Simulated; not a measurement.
**Graphene on SnS2: bands of a van der Waals stack**

Aim: the bands of graphene on SnS2, sorted by sheet, and how their edges line up. Spin–orbit coupling is left out of the bands unless a step names it.

Method: DFT, LDA, plane-wave PAW, default files, scalar-relativistic.

This is a report of a sequence of runs, with most program output left out.

## (1) The starting structure

The cell holds 30 atoms: 18 C, 8 S and 4 Sn. Cell: a = 7.360 Å, b = 7.360 Å, c = 20.272 Å, α = 90.0°, β = 90.0°, γ = 120.0°. It derives from C and SnS2. How the cell was made: stack; lower: SnS2; upper: graphene; cells lower: 4; cells upper: 9; strain percent: 0.11. Regions: upper, 18 atoms (18 C); lower, 12 atoms (8 S and 4 Sn). Vacuum lies along c.

## (2) Relaxing the atoms

Levels and vacuum steps follow bond lengths, so the atoms are relaxed first. A dipole correction cancels the field between unlike faces. A dispersion term is on, which sets the spacing of the sheets. Its parameters are those fitted for PBE, a rough choice beside LDA, which binds strongly by itself.

Contents of input.yaml:

```yaml
crystal:
  lattice:
    - [7.35984688, 0.0, 0.0]
    - [-3.67992344, 6.373814366, 0.0]
    - [0.0, 0.0, 20.272064295]
  atoms:
    - { symbol: C, position: [0.22222, 0.777776667, 0.654697228] }
    - { symbol: C, position: [0.22222, 0.444443333, 0.654697228] }
    - { symbol: C, position: [0.555553333, 0.777776667, 0.654697228] }
    - { symbol: C, position: [0.22222, 0.11111, 0.654697228] }
    - { symbol: C, position: [0.555553333, 0.444443333, 0.654697228] }
    - { symbol: C, position: [0.888886667, 0.777776667, 0.654697228] }
    - { symbol: C, position: [0.555553333, 0.11111, 0.654697228] }
    - { symbol: C, position: [0.888886667, 0.444443333, 0.654697228] }
[... 18 atom lines left out ...]
    - { symbol: S, position: [0.0, 0.0, 0.345302772] }
    - { symbol: S, position: [0.0, 0.5, 0.345302772] }
    - { symbol: S, position: [0.5, 0.0, 0.345302772] }
    - { symbol: S, position: [0.5, 0.5, 0.345302772] }
kpoints:
  mp_grid: { grid: [3, 3, 1] }
scf:
  occupations: { method: fermi_dirac, width: 0.05 }
  n_extra_bands: 22
hamiltonian:
  xc: lda
  pseudopotentials: { kind: paw }
  dispersion: d3bj
output:
  forces: true
  write_potential: true
  volumetric_format: []
efield:
  axis: 3
  dipole_correction: true
relax:
  f_tol: 0.03
  max_steps: 45
```

Command:

```
$ dft run input.yaml --threads 4 --pin off --max-ram 20480MiB --backend cpu --events-out ev --progress --plain --runs-dir out
```

Elapsed: 39 s, on 4 threads of Arm Neoverse V1, shared host; peak memory 1.7 GiB; 2.5 min of CPU time.

The steps of the relaxation:

| step | energy less that of the first step (eV) | largest force component (eV/Å) |
| --- | --- | --- |
| 1 | 0.0000 | 0.2830 |
| 2 | -0.1220 | 0.1815 |
| 3 | -0.1307 | 0.0459 |
| 4 | -0.1319 | 0.0207 |

The run keeps the 6 symmetry operations that it works with, so distortions that break them were not tested.

The atoms that moved most (Å):

| atom | dx | dy | dz | length |
| --- | --- | --- | --- | --- |
| S27 | 0.000 | 0.000 | 0.195 | 0.195 |
| S30 | -0.002 | 0.001 | 0.191 | 0.191 |
| S29 | 0.000 | -0.002 | 0.191 | 0.191 |
| S28 | 0.002 | 0.001 | 0.191 | 0.191 |
| Sn24 | 0.001 | -0.001 | 0.167 | 0.167 |
| Sn23 | 0.000 | 0.002 | 0.167 | 0.167 |
| Sn26 | -0.001 | -0.001 | 0.167 | 0.167 |
| Sn25 | 0.000 | 0.000 | 0.160 | 0.160 |

Numbers from this step:

- free energy: -34857.5707 eV
- energy at zero smearing: -34857.5486 eV
- smearing term TS: 0.04422 eV
- Fermi energy: 0.4834 eV
- symmetry operations: 6
- work function, upper face: 4.566 eV
- work function, lower face: 5.592 eV

The relaxation ends 4.4 meV an atom lower, with a largest force component of 0.021 eV/Å.

## (3) Unfolding onto the small cell

The supercell folds the bands of 9 small cells together. Projecting each state on the small cell's wave vectors undoes that and gives the initial-state part of what angle-resolved photoemission maps, without matrix elements.

Contents of input.yaml:

```yaml
crystal:
  lattice:
    - [7.35984688, 0.0, 0.0]
    - [-3.67992344, 6.373814366, 0.0]
    - [0.0, 0.0, 20.272064295]
  atoms:
    - { symbol: C, position: [0.2221933859, 0.7778066141, 0.6483747258] }
    - { symbol: C, position: [0.2221933859, 0.4443867718, 0.6483747258] }
    - { symbol: C, position: [0.5556132282, 0.7778066141, 0.6483747258] }
    - { symbol: C, position: [0.2222219492, 0.1111109746, 0.6496903398] }
    - { symbol: C, position: [0.5555774601, 0.4444225399, 0.6493282453] }
    - { symbol: C, position: [0.8888890254, 0.7777780508, 0.6496903398] }
    - { symbol: C, position: [0.5555774601, 0.1111549203, 0.6493282453] }
    - { symbol: C, position: [0.8888450797, 0.4444225399, 0.6493282453] }
[... 18 atom lines left out ...]
    - { symbol: S, position: [0.0, 0.0, 0.354946485] }
    - { symbol: S, position: [0.0002963478, 0.5001481739, 0.354746776] }
    - { symbol: S, position: [0.4998518261, -0.0002963478, 0.354746776] }
    - { symbol: S, position: [0.4998518261, 0.5001481739, 0.354746776] }
kpoints:
  mp_grid: { grid: [6, 6, 1] }
scf:
  occupations: { method: fermi_dirac, width: 0.05 }
  n_extra_bands: 24
hamiltonian:
  xc: lda
  pseudopotentials: { kind: paw }
output:
  forces: true
  write_potential: true
  volumetric_format: []
  dos:
    projected:
      site_lists:
        upper: [0, 1, 2, 3, 4, 5, 6, 7, 8, 9, 10, 11, 12, 13, 14, 15, 16, 17]
        lower: [18, 19, 20, 21, 22, 23, 24, 25, 26, 27, 28, 29]
    de: 0.05
    e_range: [-30, 12]
    method: { smearing: { sigma: 0.15, scheme: gaussian } }
  eigenstates:
    kpoints:
      - [0.0, 0.0, 0.0]
      - [-0.125, 0.0625, 0.0]
      - [-0.25, 0.125, 0.0]
      - [-0.375, 0.1875, 0.0]
      - [-0.5, 0.25, 0.0]
      - [0.375, 0.3125, 0.0]
      # [... 29 more points ...]
      - [-0.125, -0.125, 0.0]
      - [-0.0625, -0.0625, 0.0]
    e_range: [-6.0, 4.0]
    unfold:
      supercell_matrix: [[3, 3, 0], [-3, 0, 0], [0, 0, 1]]
      layers: { axis: 3, edges: [0.019444, 0.573251, 0.984991] }
efield:
  axis: 3
  dipole_correction: true
```

It took 4.5 min on 4 threads; peak memory 4.1 GiB.

This step gave:

```yaml
free_energy: -34852.1999 eV
energy_at_zero_smearing: -34852.1942 eV
smearing_term_ts: 0.01150 eV
fermi_energy: 0.4586 eV
zero_of_energy: Fermi level
share_of_occupied_states_in_no_projected_shell: 0.0055 of the occupied states in the window
dos_at_the_fermi_level: 1.439 states/eV/cell
work_function_upper_face: 4.713 eV
work_function_lower_face: 5.527 eV
```

A(k,E), total over k along the path and E. Zero: Fermi level.

Ten even steps from '_' (0.02 eV⁻¹) to '@' (2.70 eV⁻¹), each cell a mean:
```
====..::____..__________________..__......--____________--==
....__--__________________________________::..____________..
____::____________________________________..::______________
____--__________________..__________________--==----..______
__::::__..__________________________________..::--==++--____
__::..--::..........____________..__________::--------==--__
::--::..________________..__________________..::..__..::==::
##--..____________________________________....________..--##
##::__________________________________....______________::##
::--__________________________________________________..--::
__::..________________________________________________--::__
..::::..____....__________________________________..--==....
%%****------::::::::::..........::::--====::::::--++++++##%%
::--++==----::..::::----====--::....::::------++++**++++--::
____..==..............::++--..........__..--++------::..____
______::::....______--@@@@@@++::..........==------::....____
::::::..--________..%%==..::##==::::::::--++--::..__..::::::
**==--..::::____..**++..____--**--......::::::......::==++**
..::::--::::..::++++..________--==::__..==__..::::------::..
__......::==--::====__________----==::--____..====--..______
____..::------==++::____________::--**==__..::........______
________..::==++::______________--..==**::....______________
```
Columns: k along the path (Å⁻¹) from 0 to 4.04; rows upwards: E (eV) from -5.7 to 3.44.

A(k,E), top over k along the path and E. Zero: Fermi level.

Ten even steps from '_' (0.00 eV⁻¹) to '@' (2.58 eV⁻¹), each cell a mean:
```
______..__________________________________::________________
______--__________________________________....______________
____::____________________________________..::______________
____::______________________________________------::..______
__::..________________________________________::::--==::____
__..______________________________________________....--::__
::--____________________________________________________--::
**______________________________________________________..**
==..____________________________________________________..==
..--____________________________________________________--..
__::..________________________________________________--::__
__....______________________________________________----____
____::________________________________________....----______
____::______________________________________..--==::..______
______--______________::==--________________--::..__________
______..____________::%%@@@@++____________::..______________
________--__________**==..::**--________..::________________
________....______==++______--++::______....________________
________..::____--==..________::==::____--__________________
__________::....::==__________--..==::--____________________
____________::::++..____________::..**==____________________
____________::==..______________--__--++::__________________
```
Columns: k along the path (Å⁻¹) from 0 to 4.04; rows upwards: E (eV) from -5.7 to 3.44.

A(k,E), bottom over k along the path and E. Zero: Fermi level.

Ten even steps from '_' (0.02 eV⁻¹) to '@' (2.12 eV⁻¹), each cell a mean:
```
++++::______..______..________..............__________..==++
::..________________________..____________________________::
__________________________..________________________________
________________________..__________________________________
________..________________________________________..________
______----::........____________......______::------::..____
____--..________________....________________..::..____::..__
..::::______________________________..__..::..________..::..
--..____________________..____________....______________..--
____________________________________________________________
____________________________________________________________
........__........____________________....__________........
@@%%++--------::::--::........::::::--++++--....::::--++%%@@
----======--::::::::--========--::::::--==--::..::==**++==--
__......::..::::....__..____..........__..--::..::--::....__
..............__..____________............::::----::::......
::::::..____....____..________..::--::::::----::..__..::::::
%%**==::________..::______________..........::......--++##%%
::------....__::::..__________..____________..::--====----::
__..::::::..::::..______________..__________..++++==....____
____..::----::....________________..______..::......::______
________..::..____________________....__..::..______________
```
Columns: k along the path (Å⁻¹) from 0 to 4.04; rows upwards: E (eV) from -5.7 to 3.44.

Peaks of A(k,E) at the labelled points: for each region the eleven nearest the zero at most, each over 6 % of that point's highest, and the highest may be left out; weight and spread sum the levels within three half widths or 0.3 eV, so near peaks share levels. Peaks of the spectral function, the first 40 of 42 rows:

| point | weight on | E (eV) | A (1/eV) | weight near the peak | rms spread of levels (eV) |
| --- | --- | --- | --- | --- | --- |
| K | total | -3.88 | 2.707 | 1.249 | 0.001 |
| K | total | -3.34 | 0.651 | 0.198 | 0.003 |
| K | total | -1.78 | 3.046 | 1.591 | 0.082 |
| K | total | 0.16 | 4.655 | 2.493 | 0.073 |
| K | total | 3.14 | 2.049 | 0.958 | 0.002 |
| K | top | 0.18 | 4.075 | 1.94 | 0.023 |
| K | bottom | -3.88 | 2.696 | 1.247 | 0.001 |
| K | bottom | -3.34 | 0.634 | 0.195 | 0.003 |
| K | bottom | -1.78 | 2.978 | 1.568 | 0.082 |
| K | bottom | 0 | 1.158 | 0.553 | 0.046 |
| K | bottom | 3.14 | 2.034 | 0.956 | 0.002 |
| Γ | total | -2.86 | 4.315 | 1.997 | 0 |
| Γ | total | -2.18 | 1.541 | 0.731 | 0.128 |
| Γ | total | 0 | 0.419 | 0.182 | 0.036 |
| Γ | total | 0.78 | 0.561 | 0.248 | 0 |
| Γ | total | 2.04 | 0.57 | 0.261 | 0 |
| Γ | top | -2.86 | 4.231 | 1.996 | 0 |
| Γ | bottom | -3.32 | 0.197 | 0.078 | 0.003 |
| Γ | bottom | -2.18 | 1.27 | 0.698 | 0.13 |
| Γ | bottom | 0 | 0.405 | 0.182 | 0.036 |
| Γ | bottom | 0.78 | 0.502 | 0.224 | 0 |
| Γ | bottom | 2.04 | 0.563 | 0.26 | 0 |
| Γ | bottom | 3.14 | 0.127 | 0.052 | 0.002 |
| M | total | -5.6 | 0.16 | 0.086 | 0.218 |
| M | total | -4.58 | 2.132 | 1 | 0.022 |
| M | total | -3.2 | 1.658 | 0.735 | 0.009 |
| M | total | -2.32 | 2.008 | 1.048 | 0.136 |
| M | total | -1.88 | 1.156 | 0.977 | 0.243 |
| M | total | 0.96 | 1.335 | 0.743 | 0.113 |
| M | total | 1.86 | 2.014 | 0.92 | 0 |
| M | total | 3.3 | 0.356 | 0.152 | 0 |
| M | top | -2.32 | 1.586 | 0.735 | 0.035 |
| M | top | -1.86 | 0.648 | 0.586 | 0.224 |
| M | top | 0.94 | 0.212 | 0.078 | 0.046 |
| M | top | 1.86 | 1.893 | 0.889 | 0 |
| M | bottom | -5.6 | 0.155 | 0.086 | 0.218 |
| M | bottom | -4.58 | 2.114 | 0.997 | 0.022 |
| M | bottom | -3.2 | 1.57 | 0.719 | 0.009 |
| M | bottom | -2.32 | 0.422 | 0.313 | 0.221 |
| M | bottom | -1.96 | 0.543 | 0.446 | 0.249 |

The DOS has structure finer than the step of the table below, so its rows give means over 1 eV, whole bins alone (the curve runs from -24.2 to 4.72 eV). Peaks (eV: height): total -22.1: 127, -12.5: 21.4, -1.8: 26.1; C 2p -7.2: 8.52, -6.5: 12.2, -6.0: 9.63, -4.6: 8.58; S 3p -3.4: 7.84, -1.8: 22.0, 1.2: 6.13; S 3s -12.5: 16.3; Sn 5p -13.1: 1.86, -3.8: 2.16, 3.6: 5.26, 4.2: 5.37.

The DOS by E, zero at the Fermi level; means over each step; 7 of 8 lines; values in states/eV/cell:

| E (eV) | total | C 2p | S 3p | S 3s | Sn 5p | C 2s | Sn 5s |
| --- | --- | --- | --- | --- | --- | --- | --- |
| -23 | 0.0647 | 0 | 3.6e-4 | 5.8e-4 | 3.8e-5 | 0 | 9.1e-6 |
| -22 | 39.9 | 1.8e-4 | 0.120 | 0.0894 | 0.0140 | 9.2e-6 | 0.00194 |
| -21 | 0 | 0 | 0 | 0 | 0 | 0 | 0 |
| -20 | 0.00247 | 3.6e-5 | 0 | 0 | 0 | 0.00240 | 0 |
| -19 | 2.05 | 0.229 | 0.00109 | 4.6e-4 | 6.6e-4 | 1.79 | 4.9e-5 |
| -18 | 2.78 | 0.735 | 6.5e-4 | 4.5e-4 | 4.1e-4 | 2.00 | 3.6e-5 |
| -17 | 2.93 | 1.07 | 3.9e-4 | 5.0e-4 | 2.6e-4 | 1.81 | 1.8e-5 |
| -16 | 3.03 | 1.29 | 3.2e-4 | 7.7e-4 | 2.2e-4 | 1.69 | 8.9e-6 |
| -15 | 4.33 | 1.39 | 0.0652 | 0.759 | 0.112 | 1.56 | 0.390 |
| -14 | 6.26 | 1.42 | 0.144 | 1.89 | 0.595 | 1.64 | 0.527 |
| -13 | 10.0 | 1.43 | 0.0985 | 5.93 | 1.44 | 0.836 | 0.200 |
| -12 | 7.18 | 2.29 | 0.0291 | 3.22 | 0.332 | 1.13 | 0.0919 |
| -11 | 2.84 | 1.95 | 4.3e-4 | 5.0e-4 | 1.6e-4 | 0.862 | 8.4e-5 |
| -10 | 3.07 | 2.38 | 4.5e-4 | 1.5e-4 | 7.9e-5 | 0.659 | 9.8e-5 |
| -9 | 4.63 | 3.22 | 0.234 | 0.0289 | 6.3e-4 | 0.732 | 0.373 |
| -8 | 8.33 | 3.57 | 1.56 | 0.502 | 0.0272 | 0.477 | 2.12 |
| -7 | 8.72 | 6.19 | 0.751 | 0.470 | 0.0209 | 0.430 | 0.761 |
| -6 | 12.0 | 7.95 | 2.05 | 0.494 | 0.795 | 0.257 | 0.324 |
| -5 | 11.6 | 5.70 | 3.74 | 0.285 | 1.59 | 0.144 | 0.0219 |
| -4 | 13.3 | 4.99 | 5.92 | 0.296 | 1.87 | 0.0543 | 0.0669 |
| -3 | 11.2 | 4.56 | 5.31 | 0.205 | 0.961 | 0.00804 | 0.0378 |
| -2 | 19.0 | 3.24 | 15.1 | 0.0811 | 0.266 | 0.00307 | 0.0305 |
| -1 | 2.58 | 1.47 | 1.06 | 0.00574 | 0.00689 | 2.1e-4 | 0.00365 |
| 0 | 1.76 | 0.259 | 0.807 | 0.0153 | 0.0318 | 1.4e-4 | 0.519 |
| 1 | 7.34 | 1.12 | 3.50 | 0.0811 | 0.176 | 3.1e-4 | 2.15 |
| 2 | 4.23 | 3.49 | 0.182 | 0.0628 | 0.193 | 1.7e-4 | 0.0974 |
| 3 | 5.58 | 2.39 | 0.505 | 0.409 | 1.78 | 5.6e-4 | 0.0227 |
| 4 | 10.4 | 2.07 | 1.53 | 0.505 | 4.14 | 0.00262 | 0.0195 |

[end of part 1 of 3]

[Logs are printed without paths, hosts, clocks, repeated set-up lines and the standing remarks that a program may print on its own settings, such as how far it seeks lower states.]

[Hosts, paths, dates, database ids (printed as entryN), source tags and the programs' standing remarks are cut or masked in the printed files.]

[Maps of the electrostatic potential energy from the program leave out the sawtooth potential of an applied field or a dipole correction, so their vacuum need not be flat; work functions include it.]
